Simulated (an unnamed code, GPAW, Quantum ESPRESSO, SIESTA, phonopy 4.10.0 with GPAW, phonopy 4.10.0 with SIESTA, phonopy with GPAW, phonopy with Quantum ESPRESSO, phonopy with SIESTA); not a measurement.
# SnTe2 (Fm-3m): zone-centre modes from displaced atoms, part 2 of 3

Aim: the zone-centre modes of SnTe2 (Fm-3m) from the forces on displaced atoms, in more than one program.

Quantum ESPRESSO 7.5; DFT LDA, plane waves, GBRV ultrasoft pseudopotentials (first level; the others are named where they enter).

So far, highest optical zone-centre mode (no LO-TO term) (cm⁻¹): step 5 (from forces to phonons, Quantum ESPRESSO LDA (own cell)) 89.5.

The structure was built from a prototype and need not be the compound's stable phase.

### Step 7. From forces to phonons, GPAW LDA

Level of this step: DFT LDA, scalar-relativistic, plane waves, GPAW PAW setups (phonopy 4.10.0 with GPAW).

phonons.py reads:

```python
import numpy as np
import phonopy

ph = phonopy.load('phonopy_disp.yaml', produce_fc=False, is_nac=False)
f = np.load('forces.npy')
ph.forces = f - f.mean(axis=1, keepdims=True)
ph.produce_force_constants()
ph.symmetrize_force_constants()
ph.run_qpoints([[0, 0, 0]])
print('THz', np.round(ph.qpoints.frequencies[0], 3))
ph.set_irreps([0, 0, 0], degeneracy_tolerance=0.05)
ph.show_irreps()
```

The run is started by

```
> python phonons.py
```

The log of the run:

```text
THz [0.    0.    0.    2.304 2.304 2.304 2.576 2.576 2.576]

-------------------------------
  Irreducible representations
-------------------------------
q-point: [0. 0. 0.]
Point group: m-3m
Point group at q-point: m-3m

Original rotation matrices:

     1         2         3         4         5         6
 --------  --------  --------  --------  --------  --------
  1  0  0  -1  0  0   1  1  1  -1 -1 -1   0  1  0   0 -1  0
  0  1  0   0 -1  0   0  0 -1   0  0  1   1  0  0  -1  0  0
  0  0  1   0  0 -1  -1  0  0   1  0  0  -1 -1 -1   1  1  1

     7         8         9        10        11        12
 --------  --------  --------  --------  --------  --------
  0  0 -1   0  0  1  -1 -1 -1   1  1  1   0 -1  0   0  1  0
  1  1  1  -1 -1 -1   0  0  1   0  0 -1  -1  0  0   1  0  0
  0 -1  0   0  1  0   0  1  0   0 -1  0   0  0 -1   0  0  1

    13        14        15        16        17        18
 --------  --------  --------  --------  --------  --------
  0  0  1   0  0 -1  -1  0  0   1  0  0   0  0  1   0  0 -1
 -1 -1 -1   1  1  1   0 -1  0   0  1  0   1  0  0  -1  0  0
  1  0  0  -1  0  0   1  1  1  -1 -1 -1   0  1  0   0 -1  0

    19        20        21        22        23        24
 --------  --------  --------  --------  --------  --------
 -1  0  0   1  0  0  -1 -1 -1   1  1  1   0 -1  0   0  1  0
  1  1  1  -1 -1 -1   0  1  0   0 -1  0   0  0 -1   0  0  1
  0  0 -1   0  0  1   1  0  0  -1  0  0   1  1  1  -1 -1 -1

    25        26        27        28        29        30
 --------  --------  --------  --------  --------  --------
  0  1  0   0 -1  0   0  0 -1   0  0  1   1  0  0  -1  0  0
 -1 -1 -1   1  1  1   0 -1  0   0  1  0   0  0  1   0  0 -1
  0  0  1   0  0 -1  -1  0  0   1  0  0  -1 -1 -1   1  1  1

    31        32        33        34        35        36
 --------  --------  --------  --------  --------  --------
  1  1  1  -1 -1 -1   0  1  0   0 -1  0   0  0 -1   0  0  1
[...]
37        38        39        40        41        42
 --------  --------  --------  --------  --------  --------
[...]
43        44        45        46        47        48
 --------  --------  --------  --------  --------  --------
[...]
Transformation matrix:

 0.000  0.500  0.500
 0.500  0.000  0.500
 0.500  0.500  0.000

Rotation matrices after transformation matrix:

     E         i        C4        S4       C4^2       sgh
 --------  --------  --------  --------  --------  --------
[...]
C4        S4       C4^2       sgh       C2        sgd
 --------  --------  --------  --------  --------  --------
[...]
C4^2       sgh       C2        sgd       C3        S6
 --------  --------  --------  --------  --------  --------
[...]
C2        sgd       C3        S6        C4        S4
 --------  --------  --------  --------  --------  --------
[...]
C3        S6        C2        sgd       C3        S6
 --------  --------  --------  --------  --------  --------
[...]
C4        S4        C3        S6        C4        S4
 --------  --------  --------  --------  --------  --------
[...]
0  1  0   0 -1  0   0  0  1   0  0 -1   0  0  1   0  0 -1
  1  0  0  -1  0  0   1  0  0  -1  0  0   0 -1  0   0  1  0

    C3        S6        C2        sgd       C3        S6
 --------  --------  --------  --------  --------  --------
  0 -1  0   0  1  0  -1  0  0   1  0  0   0 -1  0   0  1  0
  0  0  1   0  0 -1   0  0  1   0  0 -1   0  0 -1   0  0  1
 -1  0  0   1  0  0   0  1  0   0 -1  0   1  0  0  -1  0  0

    C2        sgd       C3        S6        C4        S4
 --------  --------  --------  --------  --------  --------
 -1  0  0   1  0  0   0  1  0   0 -1  0   1  0  0  -1  0  0
  0  0 -1   0  0  1   0  0 -1   0  0  1   0  0 -1   0  0  1
  0 -1  0   0  1  0  -1  0  0   1  0  0   0  1  0   0 -1  0

Character table:

  1 (   0.000): T1u
    ( 3,   0.0) ( 3, 180.0) ( 1,   0.0) ( 1, 180.0) ( 1, 180.0) ( 1,   0.0)
    ( 1,   0.0) ( 1, 180.0) ( 1, 180.0) ( 1,   0.0) ( 1, 180.0) ( 1,   0.0)
    ( 1, 180.0) ( 1,   0.0) ( 1, 180.0) ( 1,   0.0) ( 0,   0.0) ( 0,   0.0)
    ( 1, 180.0) ( 1,   0.0) ( 0,   0.0) ( 0,   0.0) ( 1,   0.0) ( 1, 180.0)
    ( 0,   0.0) ( 0,   0.0) ( 1, 180.0) ( 1,   0.0) ( 0,   0.0) ( 0,   0.0)
    ( 1,   0.0) ( 1, 180.0) ( 0,   0.0) ( 0,   0.0) ( 1,   0.0) ( 1, 180.0)
    ( 0,   0.0) ( 0,   0.0) ( 1, 180.0) ( 1,   0.0) ( 0,   0.0) ( 0,   0.0)
    ( 1, 180.0) ( 1,   0.0) ( 0,   0.0) ( 0,   0.0) ( 1,   0.0) ( 1, 180.0)

  4 (   2.304): T2g
    ( 3,   0.0) ( 3,   0.0) ( 1, 180.0) ( 1, 180.0) ( 1, 180.0) ( 1, 180.0)
    ( 1, 180.0) ( 1, 180.0) ( 1, 180.0) ( 1, 180.0) ( 1,   0.0) ( 1,   0.0)
    ( 1, 180.0) ( 1, 180.0) ( 1,   0.0) ( 1,   0.0) ( 0,   0.0) ( 0,   0.0)
    ( 1,   0.0) ( 1,   0.0) ( 0,   0.0) ( 0,   0.0) ( 1, 180.0) ( 1, 180.0)
    ( 0,   0.0) ( 0,   0.0) ( 1,   0.0) ( 1,   0.0) ( 0,   0.0) ( 0,   0.0)
    ( 1, 180.0) ( 1, 180.0) ( 0,   0.0) ( 0,   0.0) ( 1, 180.0) ( 1, 180.0)
    ( 0,   0.0) ( 0,   0.0) ( 1,   0.0) ( 1,   0.0) ( 0,   0.0) ( 0,   0.0)
    ( 1,   0.0) ( 1,   0.0) ( 0,   0.0) ( 0,   0.0) ( 1, 180.0) ( 1, 180.0)

  7 (   2.576): T1u
    ( 3,   0.0) ( 3, 180.0) ( 1,   0.0) ( 1, 180.0) ( 1, 180.0) ( 1,   0.0)
    ( 1,   0.0) ( 1, 180.0) ( 1, 180.0) ( 1,   0.0) ( 1, 180.0) ( 1,   0.0)
    ( 1, 180.0) ( 1,   0.0) ( 1, 180.0) ( 1,   0.0) ( 0,   0.0) ( 0,   0.0)
    ( 1, 180.0) ( 1,   0.0) ( 0,   0.0) ( 0,   0.0) ( 1,   0.0) ( 1, 180.0)
    ( 0,   0.0) ( 0,   0.0) ( 1, 180.0) ( 1,   0.0) ( 0,   0.0) ( 0,   0.0)
    ( 1,   0.0) ( 1, 180.0) ( 0,   0.0) ( 0,   0.0) ( 1,   0.0) ( 1, 180.0)
    ( 0,   0.0) ( 0,   0.0) ( 1, 180.0) ( 1,   0.0) ( 0,   0.0) ( 0,   0.0)
    ( 1, 180.0) ( 1,   0.0) ( 0,   0.0) ( 0,   0.0) ( 1,   0.0) ( 1, 180.0)
```

Numbers from this step:

```
highest optical zone-centre mode (no LO-TO term) : 85.92 cm⁻¹
lowest optical zone-centre mode                  : 76.86 cm⁻¹
```

No LO-TO term; unit eigenvectors of the mass-weighted matrix. The modes at Γ (shares of kinetic energy by element, %):

```
mode  frequency (cm⁻¹)  symmetry  Sn %  Te %
   1               0.0       T1u    32    68
   2               0.0       T1u    32    68
   3               0.0       T1u    32    68
   4              76.9       T2g     0   100
   5              76.9       T2g     0   100
   6              76.9       T2g     0   100
   7              85.9       T1u    68    32
   8              85.9       T1u    68    32
   9              85.9       T1u    68    32
```

The highest optical mode goes from 90 cm⁻¹ in the first level to 86 cm⁻¹ in the same cell.

### Step 8. The two compared: Quantum ESPRESSO LDA GBRV ultrasoft 40 (own cell) and GPAW LDA 500

Both runs label their modes, so like is set beside like.

Numbers from this step:

```yaml
root_mean_square_difference: 3.19 cm⁻¹
largest_difference: 3.59 cm⁻¹
```

Optical modes, paired by symmetry label. Frequencies side by side, by row:

| q (reciprocal lattice) | mode | Quantum ESPRESSO LDA GBRV ultrasoft 40 (own cell) (cm⁻¹) | GPAW LDA 500 (cm⁻¹) |
| --- | --- | --- | --- |
| 0 0 0 | 4 | 79.6 | 76.86 |
| 0 0 0 | 5 | 79.6 | 76.86 |
| 0 0 0 | 6 | 79.6 | 76.86 |
| 0 0 0 | 7 | 89.51 | 85.92 |
| 0 0 0 | 8 | 89.51 | 85.92 |
| 0 0 0 | 9 | 89.51 | 85.92 |

The largest difference on the solved modes is 3.6 cm⁻¹, 4.0 % of the first level's highest frequency, on a mode that goes from 90 to 86 cm⁻¹.

### Step 9. Forces on displaced atoms, SIESTA LDA DZP

Strictly confined atomic orbitals (DZP) keep the basis small; forces then carry an error of the basis and a ripple from the real-space grid.

This step: DFT LDA, numerical atomic orbitals (DZP), PseudoDojo norm-conserving pseudopotentials converted to PSML (SIESTA 5.4.2).

forces.py reads:

```python
import os
import numpy as np
from ase.io import read, write
from ase.units import Rydberg
from ase.calculators.siesta import Siesta
from ase.calculators.siesta.parameters import Species
from glob import glob

def calculator(label):
    return Siesta(label='siesta', directory=label, command='mpirun -n 4 siesta < PREFIX.fdf > PREFIX.out', xc='PW92', basis_set='DZP',
                  energy_shift=0.002 * Rydberg, mesh_cutoff=800 * Rydberg, spin='non-polarized', pseudo_path=os.path.abspath('pseudo'), symlink_pseudos=True,
                  species=[Species(symbol=e, basis_set='DZP', pseudopotential=e + '.psml') for e in ['Sn', 'Te']],
                  fdf_arguments={'kgrid.MonkhorstPack': ['10 0 0 0.0', '0 10 0 0.0', '0 0 10 0.0'], 'SCF.DM.Tolerance': 1e-6, 'MaxSCFIterations': 200, 'SCF.MustConverge': True,
                                 'ElectronicTemperature': '0.1 eV', 'SCF.Mixer.Weight': 0.2, 'SCF.Mixer.History': 8, 'Diag.ParallelOverK': True,
                                 'Grid.CellSampling': ['0.5 0.5 0.0', '0.5 0.0 0.5', '0.0 0.5 0.5']})

forces = []
for name in sorted(glob('POSCAR-*')):
    atoms = read(name, format='vasp')
    atoms.calc = calculator(name.replace('POSCAR', 'disp'))
    forces.append(atoms.get_forces())
    print(name, 'energy', round(atoms.get_potential_energy(), 6), 'eV  largest force', round(float(abs(forces[-1]).max()), 5), 'eV/A', flush=True)
np.save('forces.npy', np.array(forces))
```

POSCAR reads:

```
Sn Te
 1.0000000000000000
     0.0000000000000000    3.6112687999999995    3.6112687999999999
     3.6112687999999999    0.0000000000000000    3.6112687999999999
     3.6112687999999999    3.6112687999999995    0.0000000000000000
 Sn  Te 
   1   2
Direct
  0.0000000000000000  0.0000000000000000  0.0000000000000000
  0.2500000000000000  0.2500000000000000  0.2500000000000000
  0.7500000000000002  0.7499999999999999  0.7500000000000001
```

displace.py reads:

```python
import phonopy
from phonopy.interface.calculator import read_crystal_structure, write_supercells_with_displacements

cell, info = read_crystal_structure('POSCAR', interface_mode='vasp')
ph = phonopy.Phonopy(cell, supercell_matrix=[1, 1, 1], primitive_matrix='P')
ph.generate_displacements(distance=0.01)
write_supercells_with_displacements('vasp', ph.supercell, ph.supercells_with_displacements)
ph.save('phonopy_disp.yaml')
print(len(ph.supercells_with_displacements), 'displaced supercells of', len(ph.supercell), 'atoms')
```

The run is started by

```
> python displace.py
> python forces.py
```

The log of the run:

```text
POSCAR-001 energy -7831.024452 eV  largest force 0.02267 eV/A
POSCAR-002 energy -7831.024463 eV  largest force 0.02102 eV/A
```

Numbers from this step:

```
net force left over, by displaced cell : 1.30e-4, 1.20e-4 eV/Å
```

The largest force components lie between 0.021 and 0.023 eV/Å.

### Step 10. From forces to phonons, SIESTA LDA DZP

phonons.py is that of step 7.

The run is started by

```
> python phonons.py
```

The log of the run:

```text
THz [-0.     0.     0.     2.888  2.888  2.888  3.111  3.111  3.111]

-------------------------------
  Irreducible representations
-------------------------------
q-point: [0. 0. 0.]
Point group: m-3m
Point group at q-point: m-3m

Original rotation matrices:

     1         2         3         4         5         6
 --------  --------  --------  --------  --------  --------
  1  0  0  -1  0  0   1  1  1  -1 -1 -1   0  1  0   0 -1  0
  0  1  0   0 -1  0   0  0 -1   0  0  1   1  0  0  -1  0  0
  0  0  1   0  0 -1  -1  0  0   1  0  0  -1 -1 -1   1  1  1

     7         8         9        10        11        12
 --------  --------  --------  --------  --------  --------
[...]
13        14        15        16        17        18
 --------  --------  --------  --------  --------  --------
[...]
37        38        39        40        41        42
[...]
43        44        45        46        47        48
[...]
Transformation matrix:

 0.000  0.500  0.500
 0.500  0.000  0.500
 0.500  0.500  0.000

[...]
C4        S4       C4^2       sgh       C2        sgd
[...]
C4^2       sgh       C2        sgd       C3        S6
[...]
C2        sgd       C3        S6        C4        S4
[...]
C3        S6        C2        sgd       C3        S6
[...]
C4        S4        C3        S6        C4        S4
[...]
C3        S6        C2        sgd       C3        S6
 --------  --------  --------  --------  --------  --------
[...]
C2        sgd       C3        S6        C4        S4
 --------  --------  --------  --------  --------  --------
[...]
0  0 -1   0  0  1   0  0 -1   0  0  1   0  0 -1   0  0  1
  0 -1  0   0  1  0  -1  0  0   1  0  0   0  1  0   0 -1  0

Character table:

  1 (  -0.000): T1u
    ( 3,   0.0) ( 3, 180.0) ( 1,   0.0) ( 1, 180.0) ( 1, 180.0) ( 1,   0.0)
    ( 1,   0.0) ( 1, 180.0) ( 1, 180.0) ( 1,   0.0) ( 1, 180.0) ( 1,   0.0)
    ( 1, 180.0) ( 1,   0.0) ( 1, 180.0) ( 1,   0.0) ( 0,   0.0) ( 0,   0.0)
[...]
4 (   2.888): T2g
[...]
7 (   3.111): T1u
[...]
( 0,   0.0) ( 0,   0.0) ( 1, 180.0) ( 1,   0.0) ( 0,   0.0) ( 0,   0.0)
    ( 1, 180.0) ( 1,   0.0) ( 0,   0.0) ( 0,   0.0) ( 1,   0.0) ( 1, 180.0)
```

Numbers from this step:

* highest optical zone-centre mode (no LO-TO term): 103.8 cm⁻¹
* lowest optical zone-centre mode: 96.34 cm⁻¹

No LO-TO term; unit eigenvectors of the mass-weighted matrix. The modes at Γ (shares of kinetic energy by element, %):

```csv
mode,frequency (cm⁻¹),symmetry,Sn %,Te %
1,0.0,T1u,32,68
2,0.0,T1u,32,68
3,0.0,T1u,32,68
4,96.3,T2g,0,100
5,96.3,T2g,0,100
6,96.3,T2g,0,100
7,103.8,T1u,68,32
8,103.8,T1u,68,32
9,103.8,T1u,68,32
```

The highest optical mode goes from 90 cm⁻¹ in the first level to 104 cm⁻¹ in the same cell.

### Step 11. Side by side: Quantum ESPRESSO LDA GBRV ultrasoft 40 (own cell) and SIESTA LDA DZP

Worked out from the results:

* root-mean-square difference: 15.55 cm⁻¹
* largest difference: 16.74 cm⁻¹

Optical modes, paired by symmetry label. Frequencies side by side, by row:

```csv
q (reciprocal lattice),mode,Quantum ESPRESSO LDA GBRV ultrasoft 40 (own cell) (cm⁻¹),SIESTA LDA DZP (cm⁻¹)
0 0 0,4,79.6,96.34
0 0 0,5,79.6,96.34
0 0 0,6,79.6,96.34
0 0 0,7,89.51,103.8
0 0 0,8,89.51,103.8
0 0 0,9,89.51,103.8
```

The largest difference on the solved modes is 16.7 cm⁻¹, 19 % of the first level's highest frequency, on a mode that goes from 80 to 96 cm⁻¹. With one functional a miss of this size is no scatter between programs: it points to the atomic-orbital basis or the pseudopotentials of the second run.

(Part 2 of 3 ends here.)

[Host names and launcher messages were left out of these logs when they were recorded.]

[Logs are printed without paths, hosts, clocks, repeated set-up lines and the standing remarks that a program may print on its own settings, such as how far it seeks lower states.]

[Hosts, paths, dates, database ids (printed as entryN), source tags and the programs' standing remarks are cut or masked in the printed files.]
